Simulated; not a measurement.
# Calculated records

## Simulated STM of Ir(110)-(1x2) missing row

The cell holds 9 atoms: 9 Ir. Its edges and angles: a = 7.680 Å, b = 2.715 Å, c = 22.431 Å, α = 90.0°, β = 90.0°, γ = 90.0°. Vacuum lies along c.

```xyz
9
Lattice="7.6800 0.0000 0.0000 0.0000 2.7153 0.0000 0.0000 0.0000 22.4306" Properties=species:S:1:pos:R:3
Ir    0.0000    0.0000    8.5000
Ir    3.8400    0.0000    8.5000
Ir    1.9200    1.3576    9.8576
Ir    5.7600    1.3576    9.8576
Ir    0.0000    0.0000   11.1296
Ir    3.8400    0.0000   11.2342
Ir    1.9115    1.3576   12.5468
Ir    5.7685    1.3576   12.5468
Ir    0.0000    0.0000   13.7461
```

```
method                                                               : plane-wave DFT, PBE-D3(BJ), built-in PAW; Tersoff-Hamann images (and 1 further level or step)
program                                                              : unnamed code
settings of one run                                                  : cutoff 420 eV, 8×22×1 k-mesh, Fermi-Dirac occupations, smearing width 0.05 eV, surface Ir(110)-(1x2) missing row, biases (-0.05, -0.4, -1.2, 0.05, 0.4, 1.2) V, heights (3, 5) Å
cost                                                                 : 4 runs, 1.8 min in all on 4 threads of Intel Xeon 6975P-C (Granite Rapids), shared host (the runs of this entry)
notes                                                                : The program’s warnings: published levels not confirmed and xc potential rough in thin density. Windows of 0.1 eV or less hold few states of the mesh, so their images are sensitive to sampling. The in-plane cell was held at the value typed in, not relaxed. Spin-orbit coupling is left out, which matters for the bands of elements this heavy.
work function                                                        : 5.10 eV
filled states, sample bias -0.05 V, setpoint the mean density at 3 Å : corrugation 1.3 Å, highest 0.8 Å off the nearest upper atom (Ir)
filled states, sample bias -0.05 V, setpoint the mean density at 5 Å : corrugation 0.83 Å, highest 0.7 Å off the nearest upper atom (Ir)
filled states, sample bias -0.4 V, setpoint the mean density at 3 Å  : corrugation 1.6 Å, highest over Ir
filled states, sample bias -0.4 V, setpoint the mean density at 5 Å  : corrugation 1.1 Å, highest over Ir
filled states, sample bias -1.2 V, setpoint the mean density at 3 Å  : corrugation 1.6 Å, highest over Ir
filled states, sample bias -1.2 V, setpoint the mean density at 5 Å  : corrugation 1.0 Å, highest over Ir
empty states, sample bias +0.05 V, setpoint the mean density at 3 Å  : corrugation 1.5 Å, highest 1.4 Å off the nearest upper atom (Ir)
empty states, sample bias +0.05 V, setpoint the mean density at 5 Å  : corrugation 0.80 Å, highest 1.4 Å off the nearest upper atom (Ir)
empty states, sample bias +0.4 V, setpoint the mean density at 5 Å   : corrugation 1.3 Å, highest over Ir
empty states, sample bias +1.2 V, setpoint the mean density at 3 Å   : corrugation 1.8 Å, highest over Ir
empty states, sample bias +1.2 V, setpoint the mean density at 5 Å   : corrugation 1.1 Å, highest over Ir
```

The bright spots lie over a point to the side of Ir or, by bias and height, over Ir in the filled states and over a site between the upper atoms or, by bias and height, over Ir in the empty states, with corrugations from 0.80 to 1.8 Å. Between 3 and 5 Å the density falls as exp(−2κz) with κ from 1.16 to 1.32 Å⁻¹, so the current drops by a factor of 10 to 14 per ångström.

[Logs are printed without paths, hosts, clocks, repeated set-up lines and the standing remarks that a program may print on its own settings, such as how far it seeks lower states.]

[Hosts, paths, dates, database ids (printed as entryN), source tags and the programs' standing remarks are cut or masked in the printed files.]
